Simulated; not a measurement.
**Cost against accuracy for a junction: linear C chain**

How cheap may the settings be?

Calculated with an electronic-structure code; DFT PBE, plane waves, PAW; relaxation of a chain's period, in the first sound run; inputs show where later runs differ.

## Step 1: The starting structure

The cell holds 1 atom: 1 C. Its edges and angles: a = 7.500 Å, b = 7.500 Å, c = 1.414 Å, α = 90.0°, β = 90.0°, γ = 90.0°. Vacuum lies along a and b. The structure's axis is c.

As a file:

```cif
data_structure
_symmetry_space_group_name_H-M 'P 1'
_symmetry_Int_Tables_number 1
_cell_length_a 7.5000
_cell_length_b 7.5000
_cell_length_c 1.4136
_cell_angle_alpha 90.000
_cell_angle_beta 90.000
_cell_angle_gamma 90.000
_cell_volume 79.52
loop_
_atom_site_label
_atom_site_type_symbol
_atom_site_fract_x
_atom_site_fract_y
_atom_site_fract_z
_atom_site_occupancy
C1 C 0.50000 0.50000 0.00000 1
```

## Step 2: The relaxed wire

Band widths follow the bond lengths, so the chain is relaxed first. The atoms and the third cell vector are free; the box across stays fixed as vacuum. Moments are seeded so that a magnetic state can form if it lies lower. A Fermi-Dirac smearing is set since the result may be a metal. The pressure printed is a third of the stress's trace over the whole box, vacuum included; only the stress along the axis is relaxed.

input.yaml reads:

```yaml
crystal:
  lattice:
    - [7.5, 0.0, 0.0]
    - [0.0, 7.5, 0.0]
    - [0.0, 0.0, 1.4136]
  atoms:
    - { symbol: C, position: [0.5, 0.5, 0.0], spin: 0.3 }
magnetization:
  spin_polarized: true
kpoints:
  mp_grid: { grid: [1, 1, 57] }
scf:
  occupations: { method: fermi_dirac, width: 0.05 }
hamiltonian:
  xc: pbe
relax:
  cell: { fix: [a, b, alpha, beta, gamma] }
  max_steps: 60
```

Started as:

```console
> dft run input.yaml --threads 4 --pin off --max-ram 8192MiB --backend cpu --events-out ev --progress --plain --runs-dir out
```

Numbers of over 12 decimals in the logs are rounded to 6 here.

What it wrote:

```text
Engine: dft, x86_64-unknown-linux-gnu
Pseudopotentials: kind: paw
Pseudopotential: C, paw, valence charge 4, recommended cutoff 420 eV (normal), C.paw
Functional definition: PBE
  parameter kappa = 0.804
  parameter beta = 0.066725
  exchange = pbe_x(kappa = kappa, mu = beta*pi^2/3)
  correlation = pbe_c(beta = beta)
Crystal: 1 atoms, lattice volume = 79.515 Å³
Basis set: ecut = 420 eV, 1581 PW (Γ), exchange–correlation on 108×108×20 points (8 copies of the dense FFT grid, shifted against one another)
Bands: 7, of which v1, the nominal top of the filled ones, is band 2 counted from 1 (1 counted from 0)
Symmetry: 16 space group operations
Space group: P4/mmm (ITA 123), of the structure as read, at distance tolerance 4.3e-5 Å
Magnetic group: BNS 123.339 (UNI 999), of the structure as read, at distance tolerance 4.3e-5 Å
k-points: 29 of 57
Non-local potential: C, projectors of the file, l = 0: 2, l = 1: 2, l = 2: 1
PAW form: soft (Blöchl's): semilocal exchange-correlation on the pseudo side does not see the compensation charge
PAW one-centre angular grid: C, 110 points (default); XC on 64 Gauss nodes
Initial density: superposition of atomic densities (neutral atoms: chi_scale 0, normalization atom)
Starting moments: Σ|m| = 0.3 μB on 1 of 1 site
Initial wavefunctions: pseudopotential atomic-orbital guess
Functional: x = pbe(κ = 0.804, μ = 0.219515), c = pbe(β = 0.066725)
SCF iter   1: F=—  HF=-249.711465 eV  |F-HF|=—  |Δ(HF+E_count)|=         —  Δρ=2.01e-2 (↑1.34e-2 ↓2.01e-2)  dr2=7.48e-1  dr2_m=2.95e-2  M=0.041 μB ∫|m|=0.043 μB  β_m=0.30  ethr=3.10e-3  ⟨swp⟩=6.2  Hψ=3228  notcnv=0
preconditioner: auto → none  [insulator: Δε(μ)=0.434 eV  Ē_g=16.226 eV  σ=0.050 eV  W_gap=0.55  n_scr=8 (ndim 8)  ℏωp=7.2 eV  f_vac=0.680  D(μ)=0.41/eV (n_scr^D=4)  ε∞_Penn≈1.2]
SCF iter   2: F=—  HF=-249.503551 eV  |F-HF|=—  |Δ(HF+E_count)|=   2.08e-1  Δρ=1.22e-2 (↑8.33e-3 ↓1.22e-2)  dr2=2.18e-1  dr2_m=1.57e-2  M=0.036 μB ∫|m|=0.037 μB  β_m=0.30  ethr=3.10e-3  ⟨swp⟩=2.9  Hψ=1193  notcnv=0  defer=30
SCF iter   3: F=—  HF=-249.434978 eV  |F-HF|=—  |Δ(HF+E_count)|=   6.86e-2  Δρ=4.55e-3 (↑4.55e-3 ↓3.76e-3)  dr2=8.30e-3  dr2_m=7.98e-3  M=0.034 μB ∫|m|=0.035 μB  β_m=0.30  ethr=3.10e-3  ⟨swp⟩=2.1  Hψ=727  notcnv=0  defer=30
SCF iter   4: F=—  HF=-249.438199 eV  |F-HF|=—  |Δ(HF+E_count)|=   3.22e-3  Δρ=2.61e-3 (↑2.15e-3 ↓2.61e-3)  dr2=5.02e-4  dr2_m=4.05e-3  M=0.032 μB ∫|m|=0.033 μB  β_m=0.30  ethr=2.07e-4  ⟨swp⟩=2.7  Hψ=694  notcnv=0  defer=43
SCF iter   5: F=—  HF=-249.439758 eV  |F-HF|=—  |Δ(HF+E_count)|=   1.56e-3  Δρ=1.74e-3 (↑1.74e-3 ↓1.72e-3)  dr2=5.59e-6  dr2_m=2.18e-3  M=0.030 μB ∫|m|=0.030 μB  β_m=0.30  ethr=1.26e-5  ⟨swp⟩=2.6  Hψ=577  notcnv=0  defer=43
SCF iter   6: F=—  HF=-249.440697 eV  |F-HF|=—  |Δ(HF+E_count)|=   9.39e-4  Δρ=1.31e-3 (↑1.29e-3 ↓1.31e-3)  dr2=6.83e-7  dr2_m=1.23e-3  M=0.027 μB ∫|m|=0.027 μB  β_m=0.30  ethr=1.40e-7  ⟨swp⟩=2.2  Hψ=716  notcnv=0  defer=42
SCF iter   7: F=—  HF=-249.441223 eV  |F-HF|=—  |Δ(HF+E_count)|=   5.27e-4  Δρ=9.98e-4 (↑9.98e-4 ↓9.97e-4)  dr2=1.64e-9  dr2_m=7.25e-4  M=0.023 μB ∫|m|=0.023 μB  β_m=0.30  ethr=1.71e-8  ⟨swp⟩=2.2  Hψ=505  notcnv=0  defer=42
Mixer restart at iter 7: flushing history
spin-set hold released at iteration 7 (site moments contracting): the magnetisation degrees of freedom join the quasi-Newton model from the next iteration; the mixer history was flushed
SCF iter   8: F=—  HF=-249.441537 eV  |F-HF|=—  |Δ(HF+E_count)|=   3.14e-4  Δρ=7.80e-4 (↑7.80e-4 ↓7.80e-4)  dr2=9.69e-10  dr2_m=4.44e-4  M=0.020 μB ∫|m|=0.020 μB  β_m=0.60  ethr=4.10e-11  ⟨swp⟩=3.6  Hψ=682  notcnv=0  defer=42
SCF iter   9: F=—  HF=-249.442087 eV  |F-HF|=—  |Δ(HF+E_count)|=   5.49e-4  Δρ=1.73e-4 (↑1.73e-4 ↓1.73e-4)  dr2=1.21e-10  dr2_m=2.18e-5  M=0.006 μB ∫|m|=0.006 μB  β_m=0.82  ethr=2.42e-11  ⟨swp⟩=4.2  Hψ=749  notcnv=0  defer=42
SCF iter  10: F=—  HF=-249.442121 eV  |F-HF|=—  |Δ(HF+E_count)|=   3.42e-5  Δρ=3.46e-5 (↑3.45e-5 ↓3.46e-5)  dr2=1.40e-10  dr2_m=8.69e-7  M=0.001 μB ∫|m|=0.001 μB  β_m=0.91  ethr=3.02e-12  ⟨swp⟩=4.6  Hψ=793  notcnv=0  defer=42
SCF iter  11: F=—  HF=-249.442122 eV  |F-HF|=—  |Δ(HF+E_count)|=   1.48e-6  Δρ=3.11e-6 (↑3.11e-6 ↓2.82e-6)  dr2=1.45e-10  dr2_m=6.40e-9  M=-0.000 μB ∫|m|=0.000 μB  β_m=0.96  ethr=3.02e-12  ⟨swp⟩=4.6  Hψ=972  notcnv=0
SCF iter  12: F=—  HF=-249.442122 eV  |F-HF|=—  |Δ(HF+E_count)|=   8.70e-9  Δρ=4.49e-7 (↑4.49e-7 ↓2.78e-7)  dr2=1.17e-10  dr2_m=8.19e-11  M=0.000 μB ∫|m|=0.000 μB  β_m=0.79  ethr=3.02e-12  ⟨swp⟩=3.0  Hψ=799  notcnv=0
SCF iter  13: F=—  HF=-249.442122 eV  |F-HF|=—  |Δ(HF+E_count)|=  8.37e-11  Δρ=1.60e-7 (↑1.52e-7 ↓1.60e-7)  dr2=1.22e-13  dr2_m=1.78e-11  M=0.000 μB ∫|m|=0.000 μB  β_m=0.80  ethr=2.93e-12  ⟨swp⟩=2.0  Hψ=681  notcnv=0
SCF iter  14: F=-249.442122 eV  HF=-249.442122 eV  |F-HF|=2.84e-13  |Δ(HF+E_count)|=  3.66e-11  Δρ=1.74e-8 (↑1.74e-8 ↓1.70e-8)  dr2=5.29e-15  dr2_m=2.13e-13  M=0.000 μB ∫|m|=0.000 μB  ethr=1.00e-12  ⟨swp⟩=2.0  Hψ=677  notcnv=0
WARN: the starting moments were not kept: the SCF closed with an absolute magnetisation of 6.9e-7 μB, where they sum to 0.3 μB in size (1 site). That is at most 0.1 of that sum. Measured as dr2_m measures the in/out step, that magnetisation stands 2.4e-13 eV from none, at or under the dr2_threshold of 1.0e-7 eV: it is no larger than a step whose dr2_m would equal this threshold. The system may hold no moment; this SC [...]
SCF 1 converged in 14 iterations: F = -249.442122 eV  dr2 = 5.29e-15
  greatest PAW one-centre occupation: 0.628 electrons in one spin orbital (limit 2), on the C atom at site 0 (counted from 0), in its partial waves of l = 0
relax step   1: F+E_penalty+E_count = -249.44212248 eV  Δ(F+E_penalty+E_count) = +0.000e0 eV  max|allowed force component| = 0.000e0 eV/Å  Δτ_max = 0.0000 Å  P = -6.616 GPa  Ω = 79.515 Å³  fix = [a, b, alpha, beta, gamma]  reactions: a +0.018, b +0.018 GPa  (14 SCF iters, dr2 threshold 1.00e-7 eV, accepted)
Crystal: 1 atoms, lattice volume = 75.639 Å³
Basis set: ecut = 420 eV, 1501 PW (Γ), exchange–correlation on 108×108×20 points (8 copies of the dense FFT grid, shifted against one another)
Initial density: handed on by an earlier stage of this run
Starting moments: Σ|m| = 0.3 μB on 1 of 1 site; this step starts from the density that it was given
Initial wavefunctions: those handed on with the density
iter 1 solved again at ethr=1.73e-3 eV; its pass at ethr=3.10e-3 eV (dr2=6.93e-2 eV) is discarded
[...]
SCF iter   6: F=-249.958714 eV  HF=-249.958714 eV  |F-HF|=1.22e-8  |Δ(HF+E_count)|=   4.55e-7  Δρ=4.52e-6 (↑4.47e-6 ↓4.52e-6)  dr2=1.75e-9  dr2_m=1.19e-8  M=0.000 μB ∫|m|=0.000 μB  β_m=0.96  ethr=2.14e-10  ⟨swp⟩=4.2  Hψ=948  notcnv=0
iter 7 did not close the SCF: its close was put off for a magnetic moment that had not settled (scf_convergence_deferred on its scf_iter line)
SCF iter   7: F=-249.958714 eV  HF=-249.958714 eV  |F-HF|=1.90e-11  |Δ(HF+E_count)|=   2.41e-8  Δρ=3.53e-7 (↑3.53e-7 ↓3.04e-7)  dr2=6.96e-11  dr2_m=3.85e-11  M=0.000 μB ∫|m|=0.000 μB  β_m=0.93  ethr=4.38e-11  ⟨swp⟩=1.5  Hψ=1160  notcnv=0
SCF iter   8: F=-249.958714 eV  HF=-249.958714 eV  |F-HF|=5.12e-13  |Δ(HF+E_count)|=  6.07e-11  Δρ=3.50e-8 (↑3.50e-8 ↓2.87e-8)  dr2=3.61e-13  dr2_m=4.92e-13  M=0.000 μB ∫|m|=0.000 μB  ethr=1.74e-12  ⟨swp⟩=1.0  Hψ=1104  notcnv=0
the starting moments were not kept: the SCF closed with an absolute magnetisation of 5.1e-7 μB, where they sum to 0.3 μB in size (1 site). That is at most 0.1 of that sum. Measured as dr2_m measures the in/out step, that magnetisation stands 1.5e-13 eV from none, at or under the dr2_threshold of 1.0e-7 eV: it is no larger than a step whose dr2_m would equal this threshold.
SCF 3 converged in 8 iterations: F = -249.958714 eV  dr2 = 3.61e-13
  greatest PAW one-centre occupation: 0.697 electrons in one spin orbital (limit 2), on the C atom at site 0 (counted from 0), in its partial waves of l = 0
relax step   3: F+E_penalty+E_count = -249.95871386 eV  Δ(F+E_penalty+E_count) = -1.302e-1 eV  max|allowed force component| = 0.000e0 eV/Å  Δτ_max = 0.0000 Å  P = +0.530 GPa  Ω = 71.762 Å³  energy of the carried Pulay correction = +2.330e-3 eV  fix = [a, b, alpha, beta, gamma]  reactions: a +0.033, b +0.033 GPa  (8 SCF iters, dr2 threshold 1.00e-7 eV, accepted)
[...]
relax step   4: F+E_penalty+E_count = -249.96041454 eV  Δ(F+E_penalty+E_count) = -1.701e-3 eV  max|allowed force component| = 0.000e0 eV/Å  Δτ_max = 0.0000 Å  P = +0.009 GPa  Ω = 72.160 Å³  energy of the carried Pulay correction = +2.201e-3 eV  fix = [a, b, alpha, beta, gamma]  reactions: a +0.033, b +0.033 GPa  (7 SCF iters, dr2 threshold 1.00e-7 eV, accepted)
[...]
relax step   5: F+E_penalty+E_count = -249.95914738 eV  Δ(F+E_penalty+E_count) = +1.267e-3 eV  max|allowed force component| = 0.000e0 eV/Å  Δτ_max = 0.0000 Å  P = -0.015 GPa  Ω = 72.160 Å³  fix = [a, b, alpha, beta, gamma]  reactions: a +0.013, b +0.013 GPa  stress off target by 7.21e-2 GPa on what of the cell is left free  SCF on the basis re-selected at this cell (its energy is not comparable with the rows above)  (5 SCF iters)
[...]
relax step   6: F+E_penalty+E_count = -249.95915804 eV  Δ(F+E_penalty+E_count) = -1.065e-5 eV  max|allowed force component| = 0.000e0 eV/Å  Δτ_max = 0.0000 Å  P = +0.008 GPa  Ω = 72.141 Å³  energy of the carried Pulay correction = +6.447e-6 eV  fix = [a, b, alpha, beta, gamma]  reactions: a +0.013, b +0.013 GPa  (6 SCF iters, dr2 threshold 1.30e-8 eV, accepted)
iter 1 solved again at ethr=7.34e-8 eV; its pass at ethr=3.10e-3 eV (dr2=2.94e-6 eV) is discarded
SCF iter   1: F=—  HF=-249.959146 eV  |F-HF|=—  |Δ(HF+E_count)|=         —  Δρ=7.31e-7 (↑7.31e-7 ↓7.30e-7)  dr2=1.34e-10  dr2_m=2.97e-13  M=0.000 μB ∫|m|=0.000 μB  β_m=0.30  ethr=7.34e-8  ⟨swp⟩=3.3  Hψ=4429  notcnv=0
eigensolver tolerance schedule: the retry pair's looser diagonalisation over-reported the residual by 21902.11 of it (diagonalisation noise at 1.08 of the residual, at the tolerance the schedule requests for it); recorded, not acted on — ethr = c·dr2/N_el stays at c = 1.0e-1
preconditioner: auto → none  [insulator: Δε(μ)=0.742 eV  Ē_g=19.161 eV  σ=0.050 eV  W_gap=0.75  n_scr=12 (ndim 8)  ℏωp=8.7 eV  f_vac=0.734  D(μ)=0.53/eV (n_scr^D=4)  ε∞_Penn≈1.2]
SCF iter   2: F=—  HF=-249.959146 eV  |F-HF|=—  |Δ(HF+E_count)|=   4.82e-7  Δρ=4.95e-7 (↑4.95e-7 ↓4.95e-7)  dr2=6.16e-11  dr2_m=9.00e-14  M=0.000 μB ∫|m|=0.000 μB  β_m=0.59  ethr=3.35e-12  ⟨swp⟩=3.1  Hψ=628  notcnv=0
SCF iter   3: F=—  HF=-249.959146 eV  |F-HF|=—  |Δ(HF+E_count)|=  2.40e-10  Δρ=9.02e-8 (↑8.86e-8 ↓9.02e-8)  dr2=1.12e-11  dr2_m=3.52e-14  M=0.000 μB ∫|m|=0.000 μB  β_m=0.49  ethr=1.54e-12  ⟨swp⟩=2.2  Hψ=505  notcnv=0
SCF iter   4: F=-249.959146 eV  HF=-249.959146 eV  |F-HF|=7.39e-13  |Δ(HF+E_count)|=  1.36e-12  Δρ=3.76e-8 (↑3.57e-8 ↓3.76e-8)  dr2=2.54e-12  dr2_m=2.22e-14  M=0.000 μB ∫|m|=0.000 μB  ethr=1.00e-12  ⟨swp⟩=4.8  Hψ=1006  notcnv=0
the starting moments were not kept: the SCF closed with an absolute magnetisation of 2.2e-7 μB, where they sum to 0.3 μB in size (1 site). That is at most 0.1 of that sum. Measured as dr2_m measures the in/out step, that magnetisation stands 2.7e-14 eV from none, at or under the dr2_threshold of 1.0e-11 eV: it is no larger than a step whose dr2_m would equal this threshold.
SCF 7 converged in 4 iterations: F = -249.959146 eV  dr2 = 2.54e-12
relax step   7: F+E_penalty+E_count = -249.95914607 eV  Δ(F+E_penalty+E_count) = +1.196e-5 eV  max|allowed force component| = 0.000e0 eV/Å  Δτ_max = 0.0000 Å  P = +0.008 GPa  Ω = 72.141 Å³  fix = [a, b, alpha, beta, gamma]  reactions: a +0.013, b +0.013 GPa  stress off target by 1.20e-3 GPa on what of the cell is left free  SCF on the basis re-selected at this cell (its energy is not comparable with the rows above)  (4 SCF iters)
basis re-selected at this cell: Δ(F+E_penalty+E_count) = +1.196e-5 eV, ΔP = +0.000 GPa vs the last step (what re-selecting the basis moved, of the pressure what is left beyond the Pulay correction that the steps carried, after the strain that the cell walked since its last selection, with what the two solves' SCF thresholds leave and, on support functions, any second-order correction that the steps lacked; it is no measure of the basis error at this ecutwfc). This SCF's stress stands 1.20e-3 GPa from its target on what of the cell is left free (relax.cell.stress_tol is 5.00e-2 GPa) and its largest allowed force component is 0.00e0 eV/Å (relax.f_tol is 1.00e-2 eV/Å): [rest of the remark cut]
SCF converged after 4 iterations
Magnetization: 0.0000 μB (2.0000 up, 2.0000 down)
Absolute magnetization: 0.0000 μB (∫|ρ↑−ρ↓|, with the PAW one-centre terms)
Spin contamination: 0.0000 ħ² per cell (⟨S²⟩ above its minimum at these occupations)
Per-site moments (μB) at R_I (Å): [(6.36446890673179e-8, 0.529038)]
Free energy (F): -249.959146 eV
Harris-Foulkes:  -249.959146 eV  (|F-HF|=7.39e-13)
Internal energy: -249.955200 eV  (E = F + TS)
E sigma→0 (E₀):  -249.957173 eV
Entropy (-TS):   -0.003946 eV (-3.946 meV/atom)
Fermi energy:    -3.929299 eV
--- Per-component energies (eV) ---
  E_band       = -48.247187
  E_kinetic    = 88.451182
  E_local      = -462.316640  (includes V_loc(G=0)·N_el)
  E_nonlocal   = 27.911890
  E_hartree    = 181.071616
  E_xc         = -46.660843
  E_vxc        = -57.552396  (∫ρ·V_xc dr)
  E_paw        = -99.421736  (= ΣΔE_a)
  E_vpaw       = -6.884434  (= ΣTr[D̂ρ^β])
  E_aug_tail   = 0.000008  (compensation charges beyond the density's cutoff)
  E_ewald      = 61.009323
  E_smearing   = -0.003946  (= −TS)
  E_closure    = -0.000000  (closes the sum)
  Σ components = -249.959146   (vs F -249.959146, Δ=0.00e0)
--- Forces (eV/Å), atoms counted from 1 ---
  atom   1  C     -0.00000000     0.00000000     0.00000000
  max |Σ_I F_I| component: 1.01e-28 eV/Å
--- Stress (GPa, compression-positive) ---
        0.013066       0.000000       0.000000
        0.000000       0.013066       0.000000
        0.000000       0.000000      -0.001202
  P = ⅓ Tr σ = 0.0083 GPa (0.083 kbar)
--- Relaxed structure (5 steps of the walk, 5 accepted, 2 SCFs on fresh bases) ---
  F+E_penalty+E_count = -249.95914607 eV   max|allowed force component| = 0.000e0 eV/Å   (the final SCF, on the basis selected at the relaxed cell)
  cell:  # Å, volume = 72.1415 Å³
    - [7.5, 0.0, 0.0]
    - [0.0, 7.5, 0.0]
    - [0.0, 0.0, 1.282516]
  atoms:
    - { symbol: C, position: [0.500000, 0.500000, 0.0] }
```

Elapsed: 2 s, on 4 threads of AMD EPYC 9R45, shared host; peak memory 0.37 GiB.

The steps of the relaxation:

```
step  energy less that of the first step (eV)  largest force component (eV/Å)  pressure (GPa)  volume (Å³)
   1                                   0.0000                          0.0000           -6.62        79.52
   2                                  -0.3864                          0.0000           -3.76        75.64
   3                                  -0.5166                          0.0000            0.53        71.76
   4                                  -0.5183                          0.0000            0.01        72.16
  5*                                  -0.5170                          0.0000           -0.02        72.16
   6                                  -0.5170                          0.0000            0.01        72.14
  7*                                  -0.5170                          0.0000            0.01        72.14
```

Relaxation steps marked * repeat the geometry before them on a plane-wave basis chosen anew for their cell, so energy and pressure can jump there.

```
cell as run  before  after  change
      c (Å)   1.414  1.283  -9.3 %
```

Final coordinates:

```cif
data_structure
_symmetry_space_group_name_H-M 'P 1'
_symmetry_Int_Tables_number 1
_cell_length_a 7.5000
_cell_length_b 7.5000
_cell_length_c 1.2825
_cell_angle_alpha 90.000
_cell_angle_beta 90.000
_cell_angle_gamma 90.000
_cell_volume 72.14
loop_
_atom_site_label
_atom_site_type_symbol
_atom_site_fract_x
_atom_site_fract_y
_atom_site_fract_z
_atom_site_occupancy
C1 C 0.50000 0.50000 0.00000 1
```

Numbers from this step:

| Quantity | Value |
| --- | --- |
| energy at zero smearing | -249.9572 eV |
| cell length along the wire | 1.283 Å |

The cell's length comes to 1.283 Å with no moment.

[end of part 1 of 4]

[Logs are printed without paths, hosts, clocks, repeated set-up lines and the standing remarks that a program may print on its own settings, such as how far it seeks lower states.]

[Hosts, paths, dates, database ids (printed as entryN), source tags and the programs' standing remarks are cut or masked in the printed files.]
